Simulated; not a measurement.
# Simulated STM of Cu(100)-c(2x2)-Ge, bridge site, part 2 of 3

Wanted: filled- and empty-state images of Cu(100)-c(2x2)-Ge, bridge site.

Plane-wave DFT, PBE-D3(BJ), built-in PAW (the session's first sound run).

So far, work function, upper face (eV): step 2 (relaxing the slab) 4.59.

### Step 3. Images and spectra

This step: plane-wave DFT, PBE-D3(BJ), built-in PAW; Tersoff-Hamann images.

In the Tersoff-Hamann model the current follows the density of the states between the Fermi level and the bias, at the tip's place. That density is a faint tail, so the mesh is dense, empty bands are added and converged tightly, and narrow windows give the spectrum.

The input, input.yaml:

```yaml
crystal:
  lattice:
    - [3.61, 0.0, 0.0]
    - [0.0, 3.61, 0.0]
    - [0.0, 0.0, 24.6455612522]
  atoms:
    - { symbol: Cu, position: [0.0, 0.5, 0.3448896908] }
    - { symbol: Cu, position: [0.5, 0.0, 0.3448896908] }
    - { symbol: Cu, position: [0.0, 0.0, 0.418128031] }
    - { symbol: Cu, position: [0.5, 0.5, 0.418128031] }
    - { symbol: Cu, position: [0.0014632856, 0.5014632856, 0.4897671657] }
    - { symbol: Cu, position: [0.4985367144, -0.0014632856, 0.4897671657] }
    - { symbol: Cu, position: [-0.0062231474, 0.0062231474, 0.5621542685] }
    - { symbol: Cu, position: [0.5062231474, 0.4937768526, 0.5621542685] }
    - { symbol: Ge, position: [0.25, 0.75, 0.6430356742] }
kpoints:
  mp_grid: { grid: [16, 16, 1] }
hamiltonian:
  xc: pbe
  dispersion: d3bj
scf:
  occupations: { method: fermi_dirac, width: 0.05 }
  convergence: { dr2_threshold: 1.0e-09 }
  n_extra_bands: 20
efield:
  axis: 3
  dipole_correction: true
  ramp_position: 0.97
  ramp_width: 0.06
output:
  band_densities:
    - { e_range: [-0.2, 0] }
    - { e_range: [-0.7, 0] }
    - { e_range: [-1.5, 0] }
    - { e_range: [0, 0.2] }
    - { e_range: [0, 0.7] }
    - { e_range: [0, 1.5] }
    - { e_range: [-2.0, -1.8] }
    - { e_range: [-1.8, -1.6] }
    - { e_range: [-1.6, -1.4] }
    - { e_range: [-1.4, -1.2] }
    - { e_range: [-1.2, -1.0] }
    - { e_range: [-1.0, -0.8] }
    - { e_range: [-0.8, -0.6] }
    - { e_range: [-0.6, -0.4] }
    - { e_range: [-0.4, -0.2] }
    - { e_range: [0.2, 0.4] }
    - { e_range: [0.4, 0.6] }
    - { e_range: [0.6, 0.8] }
    - { e_range: [0.8, 1.0] }
    - { e_range: [1.0, 1.2] }
    - { e_range: [1.2, 1.4] }
    - { e_range: [1.4, 1.6] }
    - { e_range: [1.6, 1.8] }
    - { e_range: [1.8, 2.0] }
  band_residual_tolerance: 0.0001
  dos: { projected: true, e_range: [-5, 4] }
  write_potential: true
  write_density: true
  volumetric_format: npy
```

Command:

```sh
$ dft run input.yaml --threads 4 --pin off --max-ram 6144MiB --backend cpu --events-out ev --progress --plain --runs-dir out
```

Numbers of over 12 decimals in the logs are rounded to 6 here.

The log of the run:

```text
[...]
Crystal: 9 atoms, lattice volume = 321.183 Å³
Basis set: ecut = 420 eV, 6283 PW (Γ)
Bands: 103, of which v1, the nominal top of the filled ones, is band 83 counted from 1 (82 counted from 0)
Symmetry: 4 space group operations
[...]
k-points: 73 of 256
[...]
SCF iter   1: F=—  HF=-57297.611604 eV  |F-HF|=—  |Δ(HF+E_count)|=         —  Δρ=2.03e-3  dr2=3.42e-2  ethr=1.77e-3  p=-0.015 e·Å  D=-8.62e-3 V/Å  ΔV_dip=0.21 eV  dr2_dipole=7.14e-3  V_vac-E_F(+/−)=4.64/4.43 eV  ⟨swp⟩=7.1  Hψ=31257  notcnv=0  defer=550
[...]
SCF iter  13: F=-57297.618837 eV  HF=-57297.618837 eV  |F-HF|=1.24e-10  |Δ(HF+E_count)|=   1.09e-8  Δρ=2.32e-7  dr2=1.88e-10  ethr=1.00e-12  p=-0.005 e·Å  D=-2.93e-3 V/Å  ΔV_dip=0.07 eV  dr2_dipole=4.28e-12  V_vac-E_F(+/−)=4.62/4.55 eV  ⟨swp⟩=17.2  Hψ=36709  notcnv=0
SCF 1 converged in 13 iterations: F = -57297.618837 eV  dr2 = 1.88e-10
[...]
SCF converged after 13 iterations
Free energy (F): -57297.618837 eV
[...]
Internal energy: -57297.580799 eV  (E = F + TS)
E sigma→0 (E₀):  -57297.599818 eV
Entropy (-TS):   -0.038038 eV (-4.226 meV/atom)
Fermi energy:    2.662156 eV
Dipole field:    D = -0.002928 V/Å  (p = -0.005196 e·Å, saw-weighted, corrected)
Work function:   Φ+ = 4.6228 eV   Φ− = 4.5506 eV
[...]
--- Band table (eV; the first three rows and the last of 73) ---
  k-point 0: bands = [... 79 lower, 1.1992, 1.5857, 1.8008, 3.3804, 4.7777, 4.8809, 5.2117, 5.6663, ... 16 higher]
  k-point 1: bands = [... 79 lower, 1.1930, 1.5497, 1.8789, 3.4636, 4.3762, 4.9386, 5.0692, 5.5644, ... 16 higher]
  k-point 2: bands = [... 79 lower, 1.1736, 1.4562, 2.0826, 3.3883, 3.8609, 4.4093, 5.2423, 5.5640, ... 16 higher]
  k-point 72: bands = [... 79 lower, 1.7269, 1.9869, 2.0750, 2.1385, 2.3328, 2.3473, 2.6012, 2.6019, ... 16 higher]
--- Band densities, each state counted as filled ---
  window                                       electrons  max residual (eV)  cut levels
  e_range: [-0.2, 0]                            0.734375             3.3e-6           0
  e_range: [-0.7, 0]                            2.273438             3.3e-6           0
  e_range: [-1.5, 0]                            6.656250             3.3e-6           0
  e_range: [0, 0.2]                             0.765625             1.1e-5           0
  e_range: [0, 0.7]                             2.078125             1.3e-5           0
  e_range: [0, 1.5]                             4.742188             2.5e-5           0
  e_range: [-2, -1.8]                           6.468750             2.7e-6           0
  e_range: [-1.8, -1.6]                         6.296875             1.8e-6           0
  e_range: [-1.6, -1.4]                         4.093750             2.1e-6           0
  e_range: [-1.4, -1.2]                         1.210938             1.5e-6           0
  e_range: [-1.2, -1]                           1.023438             1.4e-6           0
  e_range: [-1, -0.8]                           0.546875             1.7e-6           0
  e_range: [-0.8, -0.6]                         0.976562             2.9e-6           0
  e_range: [-0.6, -0.4]                         0.671875             2.9e-6           0
  e_range: [-0.4, -0.2]                         0.484375             2.6e-6           0
  e_range: [0.2, 0.4]                           0.812500             1.3e-5           0
  e_range: [0.4, 0.6]                           0.359375             1.2e-5           0
  e_range: [0.6, 0.8]                           0.335938             2.2e-5           0
  e_range: [0.8, 1]                             0.906250             2.5e-5           0
  e_range: [1, 1.2]                             0.812500             1.3e-5           0
  e_range: [1.2, 1.4]                           0.507812             1.5e-5           0
  e_range: [1.4, 1.6]                           0.523438             2.2e-5           0
  e_range: [1.6, 1.8]                           0.562500             9.0e-6           0
  e_range: [1.8, 2]                             0.843750             1.3e-5           0
```

It took 2 min on 4 threads of Arm Neoverse V1, shared host; peak memory 2.6 GiB; 8 min of CPU time.

This step gave:

* energy at zero smearing: -57297.5998 eV
* work function, upper face: 4.623 eV
* work function, lower face: 4.551 eV
* dipole along the normal: -0.005196 e·Å
* decay constant at -0.2 V: 1.204 Å⁻¹
* decay constant at -0.7 V: 1.183 Å⁻¹
* decay constant at -1.5 V: 1.210 Å⁻¹
* decay constant at +0.2 V: 1.253 Å⁻¹
* decay constant at +0.7 V: 1.165 Å⁻¹
* decay constant at +1.5 V: 1.100 Å⁻¹
* step between the vacuum levels: 0.07216 eV

Tip height over the top atom over a1 and a2. Constant current at the density 5.178e-05 e/Å^3, sample bias +0.7 V.

Ten even steps from '_' (3.25 Å) to '@' (3.66 Å):
```
**####%%%%%%%%%%%%%%####****++======------====++**
####%%%%%%@@@@@@%%%%%%####****++++==========++++**
##%%%%%%@@@@@@@@@@@@%%%%####**++++++======++++****
##%%%%@@@@@@@@@@@@@@%%%%%%##****++++++++++++****##
%%%%@@@@@@@@@@@@@@@@@@%%%%####****++++++++++****##
%%%%@@@@@@@@@@@@@@@@@@%%%%####****++++++++++****##
%%%%@@@@@@@@@@@@@@@@@@%%%%####****++++++++++****##
##%%%%@@@@@@@@@@@@@@@@%%%%####**++++++++++++****##
##%%%%@@@@@@@@@@@@@@%%%%####****++++++==++++++**##
####%%%%%%@@@@@@@@%%%%%%####**++++========++++****
**####%%%%%%%%%%%%%%%%####**++++==============++**
****####%%%%%%%%%%######****++====----------====++
++****################****++====----::::::----====
==++******########****++++====--::::::::::::----==
====++++************++++====--::::..........::----
--==++++++******++++++====--::::....______....::--
--====++++++++++++++====----::....__________..::::
----====++++++++++++====--::::..____________....::
----====++++++++++======--::::..____________....::
----====++++++++++++====--::::..____________....::
--====++++++++++++++++==----::....________....::--
====++++**********++++====----::............::::--
==++++****************++====----::::......::::--==
++******############****++====----::::::::----====
****######%%%%%%######****++====------------====++
```
Columns: a1 from 0 to 0.96; rows upwards: a2 from 0 to 0.96.

Tip height over the top atom over a1 and a2. Constant current at the density 1.615e-04 e/Å^3, sample bias +1.5 V.

Ten even steps from '_' (3.28 Å) to '@' (3.65 Å):
```
****####%%%%%%%%%%%%####****++++====--------====++
**####%%%%%%@@@@%%%%%%####****++++==========++++**
####%%%%@@@@@@@@@@@@%%%%####****++++======++++****
##%%%%@@@@@@@@@@@@@@@@%%%%##****++++++==++++++****
##%%%%@@@@@@@@@@@@@@@@%%%%####**++++++++++++****##
##%%@@@@@@@@@@@@@@@@@@%%%%####****++++++++++****##
##%%@@@@@@@@@@@@@@@@@@%%%%####**++++++++++++****##
##%%%%@@@@@@@@@@@@@@%%%%%%##****++++++++++++****##
##%%%%@@@@@@@@@@@@@@%%%%####**++++++====++++++**##
####%%%%@@@@@@@@%%%%%%####****++++========++++****
**####%%%%%%%%%%%%%%####****++======----====++++**
****####%%%%%%%%%%####****++====----------====++++
++****##############****++====----::::::::----==++
++++******######******++====----::::::::::::----==
==++++************++++====----::..........::::----
--==++++++++**++++++++==----::......____....::::--
--====++++++++++++++====--::::....__________..::::
----====++++++++++====----::::..____________....::
----======++++++++====----::::..____________....::
----====++++++++++++====--::::....__________....::
----==++++++++++++++++====--::::..__________..::::
--==++++++********++++++==----::::............::--
====++****************++++==----::::......::::----
==++******##########****++++==----::::::::::----==
++****################****++++==--------------====
```
Columns: a1 from 0 to 0.96; rows upwards: a2 from 0 to 0.96.

Tip height over the top atom over a1 and a2. Constant current at the density 2.036e-05 e/Å^3, sample bias -0.2 V.

Ten even steps from '0' (3.28 Å) to '9' (3.66 Å):
```
6677888888776554433334455
6788888888877655444444556
7788999998887665544444566
7889999999887766554445567
7889999999988766555455667
7889999999988766555555667
7889999999988766555555667
7889999999988766554455567
7888999999887765544445566
7788899998877665544444556
6778888888776655443334455
5677788887766554333333445
5566777777665543322223344
4556666666655433221122234
4455666665554332211111223
3445555555543322110001122
3344555554443221100000112
2344455544433211000000112
2344445544433211000000112
3344455554433221000000112
3444555555443321100001122
3455566655544322111111223
4556666666554432211112233
5566777776655443222222334
5667777777765544332233345
```
Columns: a1 from 0 to 0.96; rows upwards: a2 from 0 to 0.96.

Tip height over the top atom over a1 and a2. Constant current at the density 9.415e-05 e/Å^3, sample bias -1.5 V.

Values in Å, 12 rows by 16 columns, each cell a mean:
```
3.54 3.56 3.58 3.59 3.60 3.59 3.57 3.55 3.52 3.49 3.46 3.44 3.44 3.45 3.47 3.50
3.56 3.59 3.61 3.62 3.62 3.62 3.60 3.58 3.55 3.51 3.49 3.47 3.46 3.48 3.50 3.53
3.57 3.60 3.62 3.63 3.64 3.63 3.61 3.59 3.56 3.53 3.50 3.48 3.48 3.49 3.51 3.54
3.57 3.59 3.62 3.63 3.63 3.63 3.61 3.59 3.56 3.53 3.50 3.48 3.47 3.48 3.51 3.53
3.55 3.57 3.60 3.61 3.61 3.61 3.59 3.57 3.54 3.51 3.48 3.46 3.45 3.46 3.48 3.51
3.51 3.54 3.56 3.57 3.58 3.57 3.56 3.53 3.51 3.47 3.45 3.42 3.42 3.43 3.45 3.48
3.47 3.50 3.52 3.53 3.54 3.53 3.52 3.49 3.47 3.43 3.41 3.39 3.38 3.39 3.41 3.44
3.43 3.46 3.48 3.49 3.50 3.49 3.48 3.45 3.43 3.40 3.37 3.35 3.34 3.35 3.37 3.40
3.42 3.44 3.46 3.48 3.48 3.47 3.46 3.43 3.41 3.37 3.35 3.33 3.33 3.33 3.36 3.38
3.42 3.45 3.47 3.48 3.49 3.48 3.46 3.44 3.41 3.38 3.35 3.34 3.33 3.34 3.37 3.39
3.46 3.48 3.50 3.51 3.52 3.51 3.49 3.47 3.44 3.41 3.38 3.36 3.36 3.37 3.40 3.42
3.50 3.52 3.54 3.55 3.56 3.55 3.53 3.51 3.48 3.45 3.42 3.40 3.40 3.41 3.44 3.46
```
Columns: a1 from 0 to 0.96; rows upwards: a2 from 0 to 0.96.

Density over a1 and a2. Constant height 3.5 Å over the top atom, sample bias +0.7 V.

Values in units of 1e-5 e/Å³, 12 rows by 16 columns, each cell a mean:
```
5.8 6.2 6.6 6.8 6.9 6.7 6.4 5.9 5.5 5.0 4.6 4.4 4.4 4.5 4.8 5.2
6.2 6.7 7.2 7.4 7.5 7.3 7.0 6.5 6.0 5.4 5.0 4.8 4.7 4.9 5.2 5.6
6.4 6.9 7.4 7.7 7.8 7.6 7.3 6.7 6.2 5.7 5.2 5.0 4.9 5.0 5.4 5.8
6.3 6.8 7.3 7.6 7.7 7.5 7.2 6.7 6.2 5.6 5.2 4.9 4.8 5.0 5.3 5.7
6.0 6.4 6.9 7.1 7.2 7.1 6.8 6.3 5.8 5.3 4.9 4.6 4.6 4.7 5.0 5.4
5.4 5.8 6.2 6.4 6.5 6.4 6.1 5.7 5.3 4.8 4.5 4.2 4.1 4.2 4.5 4.9
4.8 5.2 5.5 5.7 5.8 5.7 5.5 5.1 4.7 4.3 4.0 3.8 3.7 3.8 4.0 4.4
4.3 4.7 5.0 5.2 5.2 5.1 4.9 4.6 4.2 3.9 3.6 3.4 3.4 3.4 3.7 3.9
4.1 4.4 4.7 4.9 4.9 4.8 4.6 4.3 4.0 3.7 3.4 3.2 3.2 3.3 3.5 3.7
4.2 4.5 4.8 5.0 5.0 4.9 4.7 4.4 4.1 3.7 3.4 3.3 3.2 3.3 3.6 3.8
4.6 4.9 5.2 5.4 5.4 5.3 5.1 4.7 4.4 4.0 3.7 3.5 3.5 3.6 3.9 4.2
5.1 5.5 5.9 6.1 6.1 6.0 5.7 5.3 4.9 4.5 4.2 3.9 3.9 4.0 4.3 4.7
```
Columns: a1 from 0 to 0.96; rows upwards: a2 from 0 to 0.96.

Local density of states 4 A over the top atom against energy, zero at the Fermi level; values in e/(Å³ eV):

```tsv
energy (eV)	mean over the cell	over Ge (atom 9)	over Cu (atom 7)
-1.90	5.9e-6	8.9e-6	5.9e-6
-1.70	6.7e-6	1.0e-5	6.7e-6
-1.50	5.8e-6	7.9e-6	5.8e-6
-1.30	8.2e-6	1.2e-5	8.2e-6
-1.10	7.3e-6	1.2e-5	7.4e-6
-0.90	6.2e-6	8.0e-6	6.4e-6
-0.70	2.6e-5	3.5e-5	2.6e-5
-0.50	2.9e-5	3.5e-5	2.9e-5
-0.30	3.0e-5	3.5e-5	3.1e-5
-0.10	3.1e-5	4.2e-5	3.1e-5
0.10	1.8e-5	2.9e-5	1.8e-5
0.30	3.8e-5	4.7e-5	3.8e-5
0.50	1.6e-5	2.3e-5	1.6e-5
0.70	2.0e-5	2.5e-5	2.0e-5
0.90	6.9e-5	8.4e-5	6.9e-5
1.10	6.1e-5	8.1e-5	6.0e-5
1.30	3.6e-5	5.0e-5	3.5e-5
1.50	4.9e-5	6.9e-5	4.7e-5
1.70	2.4e-5	2.3e-5	2.2e-5
1.90	9.3e-5	1.3e-4	9.0e-5
```

States from -0.2 to 0 eV. The planar mean of the window's density by height over the top atom:

```tsv
height over the top atom (Å)	planar mean of the window's density (e/Å³)
1.50	0.00183
1.75	0.00110
2.00	6.4e-4
2.25	3.7e-4
2.50	2.1e-4
2.75	1.2e-4
3.00	6.6e-5
3.25	3.7e-5
3.50	2.0e-5
3.75	1.1e-5
4.00	6.1e-6
4.25	3.4e-6
4.50	1.8e-6
4.75	9.9e-7
5.00	5.4e-7
5.25	2.9e-7
5.50	1.6e-7
5.75	8.6e-8
6.00	4.7e-8
6.25	2.6e-8
6.50	1.4e-8
6.75	7.7e-9
7.00	4.3e-9
```

Projected DOS per atom over height of the atomic layer and energy from the Fermi level. Layers: Cu2 Cu2 Cu2 Cu2 Ge from below.

Ten even steps from '_' (0.06 states/eV) to '@' (5.64 states/eV), each cell a mean:
```
__________
__________
________..
________..
________..
________..
________..
________..
________..
________..
________..
________..
..______..
%%++--..__
@@++##==__
%%++++##__
++++++##..
--++**##__
::==::==__
..==--==__
..--==::__
__......__
```
Columns: height of the atomic layer (Å) from 8.5 to 15.8 (not evenly spaced); rows upwards: energy from the Fermi level (eV) from -4.97 to 3.92.

Band density in the ca plane at fractional y = 0.000, with atoms of Cu within 0.2 Å of it.

Values in units of 1e-2 Å⁻³, 5 rows by 16 columns, each cell a mean:
```
0.2 0.3 0.3 2.6 0.8 0.3 0.8 3.0 0.4 0.3 0.2 0.0 0.0 0.0 0.0 0.0
0.3 1.0 0.3 0.2 0.3 1.2 0.3 0.2 0.2 0.2 0.1 0.0 0.0 0.0 0.0 0.0
0.4 3.3 1.2 0.1 0.5 5.6 0.3 0.2 0.3 0.5 0.3 0.0 0.0 0.0 0.0 0.0
0.3 0.7 0.4 0.3 0.4 0.7 0.3 0.4 0.7 0.8 0.5 0.1 0.0 0.0 0.0 0.0
0.2 0.4 0.3 5.4 0.8 0.4 1.2 4.8 0.7 0.8 0.4 0.1 0.0 0.0 0.0 0.0
```
Columns run along c (16.0 Å, from fractional 0.28 to 0.93 of the cell), rows up along a (3.6 Å). Atoms in or near the plane, at fractional coordinates: Cu at (0.34, 0.50), Cu at (0.42, 0.00), Cu at (0.49, 0.50), Cu at (0.56, 0.99).

Band density in the ca plane at fractional y = 0.000, with atoms of Cu within 0.2 Å of it.

Ten steps, logarithmic in the rise over the least value, from '0' (0.00 Å⁻³) to '9' (0.34 Å⁻³), each cell a mean:
```
11222222478532222358853333322100000000000000
12233322234322223334432222221100000000000000
12334422222223433322222222221100000000000000
12357842122235884222222222222100000000000000
12358952122236995322223333332210000000000000
12335632222223664222233444443210000000000000
12233322233332332223334444443210000000000000
11222222466333222246534444443210000000000000
11222222599633222369953444433210000000000000
```
Columns run along c (16.0 Å, from fractional 0.28 to 0.93 of the cell), rows up along a (3.6 Å). Atoms in or near the plane, at fractional coordinates: Cu at (0.34, 0.50), Cu at (0.42, 0.00), Cu at (0.49, 0.50), Cu at (0.56, 0.99).

Band density in the ca plane at fractional y = 0.000, with atoms of Cu within 0.2 Å of it.

Ten steps, logarithmic in the rise over the least value, from '0' (0.0 Å⁻³) to '9' (1.9 Å⁻³), each cell a mean:
```
00111111477411111147732222111000000000000000
01112111233211111123321111110000000000000000
01124421111112332111111111110000000000000000
01248841000124774111111111110000000000000000
01259952001125884111111112211000000000000000
01236731011113553111112222221100000000000000
01122211111111111112222223322100000000000000
00111111355311111124422233322100000000000000
00111111489521111258842222221000000000000000
```
Columns run along c (16.0 Å, from fractional 0.28 to 0.93 of the cell), rows up along a (3.6 Å). Atoms in or near the plane, at fractional coordinates: Cu at (0.34, 0.50), Cu at (0.42, 0.00), Cu at (0.49, 0.50), Cu at (0.56, 0.99).

By hand: a state at energy E under a flat barrier decays with κ = 0.512 √(barrier in eV) Å⁻¹. For the window at +0.2 V the mean barrier is 4.62 − (+0.10) = 4.52 eV, so κ = 1.09 Å⁻¹ for states at the zone centre; the fit gives 1.25 Å⁻¹. It is larger, as for states with momentum along the surface, which decay faster.

Over the biases and setpoints the corrugation runs from 0.30 to 0.57 Å.

(Part 2 of 3 ends here.)

[Logs are printed without paths, hosts, clocks, repeated set-up lines and the standing remarks that a program may print on its own settings, such as how far it seeks lower states.]

[Hosts, paths, dates, database ids (printed as entryN), source tags and the programs' standing remarks are cut or masked in the printed files.]
